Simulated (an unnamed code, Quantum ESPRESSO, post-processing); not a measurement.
# The work function of Pt(110), 7 layers, level by level, part 5 of 6

How much energy does it take to lift an electron out of Pt(110), 7 layers, and how far do the settings matter?

Quantum ESPRESSO 7.5; plane-wave DFT, PBE, GBRV ultrasoft pseudopotentials; cross-check by the unnamed code with PAW datasets.

So far. Step 12 (Electrostatic potential): The upper face goes from 5.274 eV (PBE, GBRV) to 5.655 eV, a change of +0.381 eV.

## 13. Ground state: PW91, GBRV ultrasoft

Level of this step: plane-wave DFT, PW91, GBRV ultrasoft pseudopotentials made under PBE (Quantum ESPRESSO 7.5). input_dft overrides the functional of the files.

The input, gbrv-pw91.in:

```
&control
  prefix = 'gbrv-pw91'
  outdir = './out'
  pseudo_dir = './pseudo'
  calculation = 'scf'
  tprnfor = .true.
/
&system
  ibrav = 0
  nat = 7
  ntyp = 1
  ecutwfc = 40
  ecutrho = 200
  input_dft = 'pw91'
  occupations = 'smearing'
  smearing = 'mv'
  degauss = 0.02
/
&electrons
  conv_thr = 1e-07
  mixing_beta = 0.4
  electron_maxstep = 120
  mixing_mode = 'local-TF'
/
ATOMIC_SPECIES
  Pt  195.0840  pt_pbe_v1.4.uspp.F.UPF
CELL_PARAMETERS angstrom
  3.92000000000000 0.00000000000000 0.00000000000000
  0.00000000000000 2.77185858225127 0.00000000000000
  0.00000000000000 0.00000000000000 24.31557574675380
ATOMIC_POSITIONS crystal
  Pt  0.000000000000 0.000000000000 0.330140267500
  Pt  0.500000000000 0.500000000000 0.379885001800
  Pt  0.000000000000 0.000000000000 0.443002407000
  Pt  0.500000000000 0.500000000000 0.500000000000
  Pt  0.000000000000 0.000000000000 0.556997593000
  Pt  0.500000000000 0.500000000000 0.620114998200
  Pt  0.000000000000 0.000000000000 0.669859732500
K_POINTS automatic
  8 10 1 0 0 0
```

On the command line:

```bash
$ OMP_NUM_THREADS=1 mpirun -n 8 pw.x -nk 4 -in gbrv-pw91.in > gbrv-pw91.out
```

Numbers of over 12 decimals in the logs are rounded to 6 here.

What it wrote:

```text
[banner, memory and clock lines left out]
Program PWSCF v.7.5 starts
[citation notice left out]

[...]
Message from routine setup:
[...]
bravais-lattice index     =            0
     lattice parameter (alat)  =       7.4077  a.u.
     unit-cell volume          =    1782.9464 (a.u.)^3
     number of atoms/cell      =            7
     number of atomic types    =            1
     number of electrons       =       112.00
     number of Kohn-Sham states=           67
     kinetic-energy cutoff     =      40.0000  Ry
     charge density cutoff     =     200.0000  Ry
     scf convergence threshold =      1.0E-07
     mixing beta               =       0.4000
     number of iterations used =            8  local-TF  mixing
     Exchange-correlation= PW91
                           (   1   4   2   2   0   0   0)

[...]
PseudoPot. # 1 for Pt read from file:
     ./pseudo/pt_pbe_v1.4.uspp.F.UPF
     Pseudo is Ultrasoft + core correction, Zval = 16.0
     Generated by new atomic code, or converted to UPF format
     Using radial grid of  985 points,  6 beta functions with:
                l(1) =   0
                l(2) =   0
                l(3) =   1
                l(4) =   1
                l(5) =   2
                l(6) =   2
     Q(r) pseudized with  8 coefficients,  rinner =    1.300   1.300   1.300
                                                       1.300   1.300

     atomic species   valence    mass     pseudopotential
     Pt               16.00   195.08400     Pt( 1.00)

      8 Sym. Ops., with inversion, found

[...]
number of k points=    30  Marzari-Vanderbilt smearing, width (Ry)=  0.0200
[...]
Dense  grid:    85213 G-vectors     FFT dimensions: (  36,  24, 216)

     Smooth grid:    60937 G-vectors     FFT dimensions: (  30,  24, 192)

     Initial potential from superposition of free atoms

     starting charge     108.4999, renormalised to     112.0000

     negative rho (up, down):  1.341E+00 0.000E+00
     Starting wfcs are   84 randomized atomic wfcs

     Self-consistent Calculation

     iteration #  1     ecut=    40.00 Ry     beta= 0.40
     Davidson diagonalization with overlap
     ethr =  1.00E-02,  avg # of iterations =  7.0

     negative rho (up, down):  1.282E+00 0.000E+00

     total energy              =   -1476.63190951 Ry
     estimated scf accuracy    <      14.11231892 Ry

     iteration #  2     ecut=    40.00 Ry     beta= 0.40
[...]
negative rho (up, down):  1.253E+00 0.000E+00

[...]
total energy              =   -1476.07469834 Ry
     estimated scf accuracy    <       2.76441302 Ry

     iteration #  3     ecut=    40.00 Ry     beta= 0.40
[...]
negative rho (up, down):  1.264E+00 0.000E+00

[...]
total energy              =   -1476.28335537 Ry
     estimated scf accuracy    <       0.17838535 Ry

     iteration #  4     ecut=    40.00 Ry     beta= 0.40
[...]
negative rho (up, down):  1.278E+00 0.000E+00

[...]
total energy              =   -1476.30457731 Ry
     estimated scf accuracy    <       0.01934694 Ry

     iteration #  5     ecut=    40.00 Ry     beta= 0.40
[...]
negative rho (up, down):  1.298E+00 0.000E+00

[...]
total energy              =   -1476.29942229 Ry
     estimated scf accuracy    <       0.00850935 Ry

     iteration #  6     ecut=    40.00 Ry     beta= 0.40
[...]
negative rho (up, down):  1.299E+00 0.000E+00

[...]
total energy              =   -1476.29970580 Ry
     estimated scf accuracy    <       0.00546038 Ry

[...]
iteration # 12     ecut=    40.00 Ry     beta= 0.40
[...]
negative rho (up, down):  1.243E+00 0.000E+00

[...]
total energy              =   -1476.29076230 Ry
     estimated scf accuracy    <       0.00000649 Ry

     iteration # 13     ecut=    40.00 Ry     beta= 0.40
[...]
negative rho (up, down):  1.243E+00 0.000E+00

[...]
total energy              =   -1476.29076302 Ry
     estimated scf accuracy    <       0.00000081 Ry

     iteration # 14     ecut=    40.00 Ry     beta= 0.40
[...]
negative rho (up, down):  1.243E+00 0.000E+00

[...]
total energy              =   -1476.29076282 Ry
     estimated scf accuracy    <       0.00000029 Ry

     iteration # 15     ecut=    40.00 Ry     beta= 0.40
[...]
negative rho (up, down):  1.243E+00 0.000E+00

[...]
End of self-consistent calculation

          k = 0.0000 0.0000 0.0000 (  7637 PWs)   bands (ev):

   -47.1361 -47.1256 -47.0676 -47.0138 -46.9827 -46.9332 -46.9107 -46.9026
   -46.8369 -46.8291 -46.7931 -46.7674 -46.7493 -46.7490 -46.6777 -46.3418
   -46.3417 -46.3168 -46.3168 -46.1323 -46.1312  -3.7698  -2.6103  -1.2206
    -0.8423  -0.3819  -0.2737   0.1144   0.1509   0.9543   1.2697   1.5991
     1.7073   1.8554   1.8617   2.2793   2.2906   2.2960   2.6520   2.7758
     2.8440   2.8515   3.1559   3.3737   3.6891   3.9287   3.9448   4.1295
     4.2349   4.2609   4.4027   4.5412   5.0019   5.1282   5.4408   5.4850
     5.6086   5.9310   6.0535   6.2399   7.3437   8.9136   9.7818  10.8557
    11.3190  11.5833  11.6228

          k = 0.0000 0.1414 0.0000 (  7601 PWs)   bands (ev):

   -47.1269 -47.1252 -47.0597 -47.0130 -46.9775 -46.9551 -46.9290 -46.9103
   -46.8594 -46.8571 -46.7830 -46.7767 -46.7732 -46.7452 -46.6768 -46.3648
   -46.3647 -46.3186 -46.3186 -46.1294 -46.1284  -3.5035  -2.3594  -1.0080
    -0.6040  -0.1423  -0.1317   0.3223   0.4102   1.0107   1.1253   1.3540
     1.5951   1.6311   1.6431   1.9220   2.3048   2.3643   2.4701   2.7010
     2.9317   2.9493   3.2094   3.5439   3.6099   3.8320   3.9799   4.1574
     4.1873   4.3071   4.5471   4.6389   4.8462   5.2005   5.2997   5.4243
     5.6405   5.7549   6.0578   6.2226   7.5570   9.9194  10.0023  11.0731
    11.8101  11.8111  11.8452

[...]
the Fermi energy is     5.7518 ev

!    total energy              =   -1476.29076279 Ry
     estimated scf accuracy    <       0.00000004 Ry
     smearing contrib. (-TS)   =      -0.00016057 Ry
     internal energy E=F+TS    =   -1476.29060221 Ry

     The total energy is F=E-TS. E is the sum of the following terms:
     one-electron contribution =  -11259.79914294 Ry
     hartree contribution      =    5664.05350940 Ry
     xc contribution           =    -399.74615681 Ry
     ewald contribution        =    4519.20118813 Ry

     convergence has been achieved in  15 iterations

     negative rho (up, down):  1.243E+00 0.000E+00

     Forces acting on atoms (cartesian axes, Ry/au):

     atom    1 type  1   force =     0.00000000    0.00000000   -0.00177593
     atom    2 type  1   force =     0.00000000    0.00000000   -0.00053590
     atom    3 type  1   force =     0.00000000    0.00000000   -0.00520279
     atom    4 type  1   force =     0.00000000    0.00000000    0.00000000
     atom    5 type  1   force =     0.00000000    0.00000000    0.00520279
     atom    6 type  1   force =     0.00000000    0.00000000    0.00053590
     atom    7 type  1   force =     0.00000000    0.00000000    0.00177593

     Total force =     0.007812     Total SCF correction =     0.001694
     SCF correction compared to forces is large: reduce conv_thr to get better values

[...]
```

Hardware: 8 MPI ranks of Arm Neoverse V2, shared host.

Numbers from this step:

```
free energy  : -20085.9591 eV
Fermi energy : 5.752 eV
```

## 14. Potential by pp.x

The input, gbrv-pw91.pot.in:

```
&inputpp
  prefix = 'gbrv-pw91'
  outdir = './out'
  filplot = 'gbrv-pw91.pot.dat'
  plot_num = 11
/
```

On the command line:

```bash
$ OMP_NUM_THREADS=1 mpirun -n 8 pp.x -in gbrv-pw91.pot.in > gbrv-pw91.pot.out
```

Hardware: 8 MPI ranks.

This step gave:

```
work function of the upper face                                       : 5.329 eV
slope of the potential above                                          : 9.11e-5 eV/Å
upper vacuum line continued to the top atoms, over the Fermi level    : 5.328 eV
work function of the lower face                                       : 5.329 eV
slope of the potential below                                          : -7.02e-5 eV/Å
lower vacuum line continued to the bottom atoms, over the Fermi level : 5.328 eV
```

The upper face goes from 5.274 eV (PBE, GBRV) to 5.329 eV, a change of +0.055 eV.

## 15. Cross-check with the unnamed code

A second code with its own PAW datasets, on the same atoms.

Level of this step: plane-wave DFT, PBE, unnamed-code PAW (unnamed code).

The input, input.yaml:

```yaml
crystal:
  lattice:
    - [3.92, 0.0, 0.0]
    - [0.0, 2.7718585823, 0.0]
    - [0.0, 0.0, 24.3155757468]
  atoms:
    - { symbol: Pt, position: [0.0, 0.0, 0.3301402675] }
    - { symbol: Pt, position: [0.5, 0.5, 0.3798850018] }
    - { symbol: Pt, position: [0.0, 0.0, 0.443002407] }
    - { symbol: Pt, position: [0.5, 0.5, 0.5] }
    - { symbol: Pt, position: [0.0, 0.0, 0.556997593] }
    - { symbol: Pt, position: [0.5, 0.5, 0.6201149982] }
    - { symbol: Pt, position: [0.0, 0.0, 0.6698597325] }
kpoints:
  mp_grid: { grid: [8, 10, 1] }
hamiltonian:
  xc: pbe
scf:
  occupations: { method: fermi_dirac, width: 0.1 }
  convergence: { dr2_threshold: 1.0e-08 }
efield:
  axis: 3
  dipole_correction: true
  ramp_position: 0.97
  ramp_width: 0.04
output:
  write_potential: true
  write_density: true
  volumetric_format: npy
```

On the command line:

```bash
$ dft run input.yaml --threads 8 --pin off --max-ram 16384MiB --backend cpu --events-out ev --progress --plain --runs-dir out
```

What it wrote:

```text
Engine: dft, aarch64-unknown-linux-gnu
Pseudopotentials: kind: paw
Pseudopotential: Pt, paw, valence charge 18, recommended cutoff 420 eV (normal), Pt.paw
Functional definition: PBE
  parameter kappa = 0.804
  parameter beta = 0.066725
  exchange = pbe_x(kappa = kappa, mu = beta*pi^2/3)
  correlation = pbe_c(beta = beta)
Crystal: 7 atoms, lattice volume = 264.205 Å³
Basis set: ecut = 420 eV, 5161 PW (Γ)
Bands: 76, of which v1, the nominal top of the filled ones, is band 63 counted from 1 (62 counted from 0)
Symmetry: 4 space group operations
k-points: 30 of 80
Non-local potential: Pt, projectors of the file, l = 0: 3, l = 1: 2, l = 2: 2, l = 3: 1
PAW form: soft (Blöchl's): semilocal exchange-correlation on the pseudo side does not see the compensation charge
PAW one-centre angular grid: Pt, 590 points (default); XC on 64 Gauss nodes
Initial density: superposition of atomic densities (neutral atoms: chi_scale 0, normalization atom), corrected by the library's trained network
Initial wavefunctions: pseudopotential atomic-orbital guess
Functional: x = pbe(κ = 0.804, μ = 0.219515), c = pbe(β = 0.066725)
SCF iter   1: F=—  HF=-87658.811226 eV  |F-HF|=—  |Δ(HF+E_count)|=         —  Δρ=1.12e-2  dr2=2.80e0  ethr=1.77e-3  p=-0.000 e·Å  D=-4.18e-5 V/Å  ΔV_dip=0.00 eV  dr2_dipole=2.60e-6  V_vac-E_F(+/−)=4.98/4.98 eV  ⟨swp⟩=7.6  Hψ=9660  notcnv=0  defer=30
efield: sawtooth ramp at fractional position 0.9700 (set: `efield.ramp_position`, or a place that a band, a saddle search or an elastic batch's reference lends), width 0.0400; the density the first Hamiltonian is built on has a dipole p = -0.000 e·Å; the dipole correction subtracts the counter field D = -4.18e-5 V/Å, which shifts the + side's vacuum level by +0.00 eV against the − side's; the planar-averaged density in the ramp window peaks in size at 1.1e-5 e/Å³
preconditioner: auto → LDOS  [metal: Δε(μ)=0.017 eV  Ē_g=7.322 eV  σ=0.100 eV  W_gap=0.04  n_scr=58 (ndim 8)  ℏωp=19.1 eV  f_vac=0.540  D(μ)=11.78/eV (n_scr^D=104)  β→1.0]
SCF iter   2: F=—  HF=-87658.756295 eV  |F-HF|=—  |Δ(HF+E_count)|=   5.49e-2  Δρ=4.12e-3  dr2=7.87e-2  ethr=1.77e-3  p=-0.000 e·Å  D=-5.10e-5 V/Å  ΔV_dip=0.00 eV  dr2_dipole=7.26e-5  V_vac-E_F(+/−)=5.24/5.24 eV  ⟨swp⟩=2.3  Hψ=2736  notcnv=0  defer=65
SCF iter   3: F=—  HF=-87658.756156 eV  |F-HF|=—  |Δ(HF+E_count)|=   1.39e-4  Δρ=1.78e-3  dr2=4.72e-2  ethr=6.25e-5  p=0.000 e·Å  D=5.78e-6 V/Å  ΔV_dip=-0.00 eV  dr2_dipole=5.11e-6  V_vac-E_F(+/−)=5.21/5.21 eV  ⟨swp⟩=2.0  Hψ=3451  notcnv=0  defer=73
SCF iter   4: F=—  HF=-87658.752414 eV  |F-HF|=—  |Δ(HF+E_count)|=   3.74e-3  Δρ=6.67e-4  dr2=2.10e-3  ethr=3.75e-5  p=-0.000 e·Å  D=-7.10e-6 V/Å  ΔV_dip=0.00 eV  dr2_dipole=2.31e-6  V_vac-E_F(+/−)=5.26/5.26 eV  ⟨swp⟩=2.0  Hψ=3267  notcnv=0  defer=73
SCF iter   5: F=—  HF=-87658.752192 eV  |F-HF|=—  |Δ(HF+E_count)|=   2.22e-4  Δρ=3.07e-4  dr2=6.00e-4  ethr=1.67e-6  p=-0.000 e·Å  D=-3.48e-6 V/Å  ΔV_dip=0.00 eV  dr2_dipole=5.77e-7  V_vac-E_F(+/−)=5.26/5.26 eV  ⟨swp⟩=2.7  Hψ=3743  notcnv=0  defer=73
SCF iter   6: F=—  HF=-87658.752154 eV  |F-HF|=—  |Δ(HF+E_count)|=   3.83e-5  Δρ=1.40e-4  dr2=1.15e-4  ethr=4.76e-7  p=0.000 e·Å  D=1.97e-7 V/Å  ΔV_dip=-0.00 eV  dr2_dipole=6.61e-9  V_vac-E_F(+/−)=5.26/5.26 eV  ⟨swp⟩=1.4  Hψ=2347  notcnv=0  defer=73
SCF iter   7: F=—  HF=-87658.752152 eV  |F-HF|=—  |Δ(HF+E_count)|=   2.24e-6  Δρ=2.89e-5  dr2=5.51e-6  ethr=9.14e-8  p=0.000 e·Å  D=5.61e-7 V/Å  ΔV_dip=-0.00 eV  dr2_dipole=5.05e-9  V_vac-E_F(+/−)=5.26/5.26 eV  ⟨swp⟩=2.0  Hψ=3232  notcnv=0  defer=73
SCF iter   8: F=—  HF=-87658.752569 eV  |F-HF|=—  |Δ(HF+E_count)|=   4.17e-4  Δρ=1.05e-5  dr2=8.86e-7  ethr=4.38e-9  p=0.000 e·Å  D=8.12e-7 V/Å  ΔV_dip=-0.00 eV  dr2_dipole=4.73e-9  V_vac-E_F(+/−)=5.26/5.26 eV  ⟨swp⟩=2.5  Hψ=3785  notcnv=0  defer=67
SCF iter   9: F=—  HF=-87658.752569 eV  |F-HF|=—  |Δ(HF+E_count)|=   2.98e-7  Δρ=2.69e-6  dr2=5.07e-8  ethr=7.03e-10  p=0.000 e·Å  D=6.31e-7 V/Å  ΔV_dip=-0.00 eV  dr2_dipole=6.03e-10  V_vac-E_F(+/−)=5.26/5.26 eV  ⟨swp⟩=2.7  Hψ=3780  notcnv=0  defer=67
SCF iter  10: F=-87658.752569 eV  HF=-87658.752569 eV  |F-HF|=7.28e-11  |Δ(HF+E_count)|=   2.67e-8  Δρ=9.59e-7  dr2=4.06e-9  ethr=7.94e-12  p=0.000 e·Å  D=5.43e-7 V/Å  ΔV_dip=-0.00 eV  dr2_dipole=2.40e-10  V_vac-E_F(+/−)=5.26/5.26 eV  ⟨swp⟩=12.1  Hψ=7190  notcnv=0
SCF 1 converged in 10 iterations: F = -87658.752569 eV  dr2 = 4.06e-9
  greatest PAW one-centre occupation: 1.000 electrons in one spin orbital (limit 2), on the Pt atom at site 1 (counted from 0), in its partial waves of l = 0
WARN: The output density's exchange-correlation potential varies sharply where the density is thin. Do not read a vacuum level from v_tot or v_xc, or from such a field of the output density. On a cell that repeats whose density bears no net charge and no dipole along the vacuum's axis use v_es (v_loc + v_h of the components); under efield.dipole_correction with no amplitude use v_es + v_field, which holds any externa [...]
SCF converged after 10 iterations
Free energy (F): -87658.752569 eV
Harris-Foulkes:  -87658.752569 eV  (|F-HF|=7.28e-11)
Internal energy: -87658.351167 eV  (E = F + TS)
E sigma→0 (E₀):  -87658.551868 eV
Entropy (-TS):   -0.401402 eV (-57.343 meV/atom)
Fermi energy:    6.147093 eV
Dipole field:    D = -0.000018 V/Å  (p = -0.000026 e·Å, saw-weighted, corrected)
Work function:   Φ+ = 5.2614 eV   Φ− = 5.2610 eV
Levels:          The Fermi level and band energies are counted from a zero that moves with the ramp; work functions are not
--- Per-component energies (eV) ---
  E_band       = -3032.194868
  E_kinetic    = 4460.417282
  E_local      = -201905.071637  (includes V_loc(G=0)·N_el)
  E_nonlocal   = 1401.275019
  E_hartree    = 98573.346617
  E_xc         = -1828.789071
  E_vxc        = -2114.637997  (∫ρ·V_xc dr)
  E_paw        = -66178.843673  (= ΣΔE_a)
  E_vpaw       = -2020.872170  (= ΣTr[D̂ρ^β])
  E_aug_tail   = 0.001382  (compensation charges beyond the density's cutoff)
  E_efield     = 0.000000  (sawtooth field / dipole correction)
  E_vefield    = 0.000538  (∫n·V_field dr)
  E_ewald      = 77819.312915
  E_smearing   = -0.401402  (= −TS)
  E_closure    = -0.000000  (closes the sum)
  Σ components = -87658.752569   (vs F -87658.752569, Δ=0.00e0)
--- Band table (eV; the first three rows and the last of 30) ---
  k-point 0: bands = [... 59 lower, 5.3829, 5.5120, 5.8391, 5.8748, 6.0008, 6.3182, 6.4519, 6.6404, ... 9 higher]
  k-point 1: bands = [... 59 lower, 5.2329, 5.5879, 5.6797, 5.8135, 6.0318, 6.1528, 6.4440, 6.6223, ... 9 higher]
  k-point 2: bands = [... 59 lower, 5.2385, 5.6016, 5.6156, 5.7287, 5.8735, 6.5142, 6.5969, 6.7729, ... 9 higher]
  k-point 29: bands = [... 59 lower, 6.2147, 6.2721, 6.3203, 6.4722, 6.9751, 7.2413, 9.3124, 9.5390, ... 9 higher]
```

Run time: 9.7 s. Hardware: 8 threads; peak memory 1.3 GiB.

Numbers from this step:

- free energy: -87658.7526 eV
- energy at zero smearing: -87658.5519 eV
- smearing term TS: 0.4014 eV
- Fermi energy: 6.147 eV
- symmetry operations: 4
- work function of the upper face: 5.261 eV
- work function of the lower face: 5.261 eV
- dipole along the normal: -2.57e-5 e·Å

The potential energy (planar mean) oscillates, so the rows of the table below give means over windows of 1.49 Å about each position, cut where the curve ends. Its maxima inside the range that stand out by 2 % of the span (Å: eV): 8.5: -13.4, 10.0: -7.18, 11.5: -10.1, 12.8: -10.1, 14.3: -7.18, 15.8: -13.4. Its minima: 8.1: -14.1, 9.2: -14.6, 10.8: -14.0, 12.2: -14.3, 13.5: -14.0, 15.1: -14.6, 16.2: -14.1.

Electrostatic potential energy of an electron, with the sawtooth; zero at the Fermi level. Potential energy against z; means over each step:

```
z (Å)  planar mean (eV)  running mean (eV)
 0.74              5.26               5.26
 2.23              5.26               5.26
 3.72              5.26               5.26
 5.21              5.23               5.20
 6.70              2.87               1.90
 8.19             -12.4              -11.4
 9.68             -11.0              -11.4
11.17             -12.1              -11.9
12.66             -12.3              -12.1
14.15             -10.7              -11.0
15.64             -13.8              -13.0
17.13             -1.79              -2.16
18.62              5.13               5.03
20.11              5.26               5.26
21.60              5.26               5.26
23.09              5.26               5.26
```

The valence density oscillates, so the rows of the table below give means over windows of 0.5 Å about each position, cut where the curve ends. Its maxima inside the range that stand out by 2 % of the span (Å: e/Å³): 8.11: 1.50, 9.19: 1.54, 10.81: 1.51, 12.16: 1.53, 13.51: 1.51, 15.13: 1.54, 16.21: 1.50. Its minima: 8.65: 1.13, 10.00: 0.640, 11.48: 0.833, 12.83: 0.833, 14.32: 0.640, 15.67: 1.13.

Mean over planes. Table of valence density by z; means over each step:

z (Å), valence density (e/Å³) and a bar:
```
      4.5       0.00 
      5.0       0.00 
      5.5       0.00 
      6.0       0.01 
      6.5       0.03 #
      7.0       0.15 ###
      7.5       0.74 ###############
      8.0       1.42 ##############################
      8.5       1.23 ##########################
      9.0       1.39 #############################
      9.5       1.27 ##########################
     10.0       0.74 ###############
     10.5       1.24 ##########################
     11.0       1.32 ############################
     11.5       0.93 ###################
     12.0       1.39 #############################
     12.5       1.20 #########################
     13.0       0.99 #####################
     13.5       1.43 ##############################
     14.0       0.99 #####################
     14.5       0.84 ##################
     15.0       1.44 ##############################
     15.5       1.26 ##########################
     16.0       1.35 ############################
     16.5       1.27 ##########################
     17.0       0.44 #########
     17.5       0.08 ##
     18.0       0.02 
     18.5       0.00 
     19.0       0.00 
     19.5       0.00 
     20.0       0.00
```

The unnamed code gives 5.261 eV against 5.274 eV.

## 16. All levels side by side

All levels:

| level | upper face (eV) | lower face (eV) | dipole (e Å) | CPU time (s) |
| --- | --- | --- | --- | --- |
| QE PBE GBRV, periodic | 5.274 | 5.274 | - | - |
| QE PBE GBRV, ESM bc1 | 5.276 | 5.276 | - | - |
| QE revPBE GBRV ultrasoft, periodic | 5.132 | 5.132 | - | - |
| QE LDA PseudoDojo norm-conserving, periodic | 5.655 | 5.655 | - | - |
| QE PW91 GBRV ultrasoft, periodic | 5.329 | 5.329 | - | - |
| unnamed-code PBE PAW, sawtooth | 5.261 | 5.261 | -2.57e-5 | 71.8 |

The times are CPU seconds on a shared host.

(Continued in part 6 of 6.)

[Logs are printed without paths, hosts, clocks, repeated set-up lines and the standing remarks that a program may print on its own settings, such as how far it seeks lower states.]

[Hosts, paths, dates, database ids (printed as entryN), source tags and the programs' standing remarks are cut or masked in the printed files.]

[Maps of the electrostatic potential energy from the unnamed code leave out the sawtooth potential of an applied field or a dipole correction, so their vacuum need not be flat; planar profiles and work functions include it.]
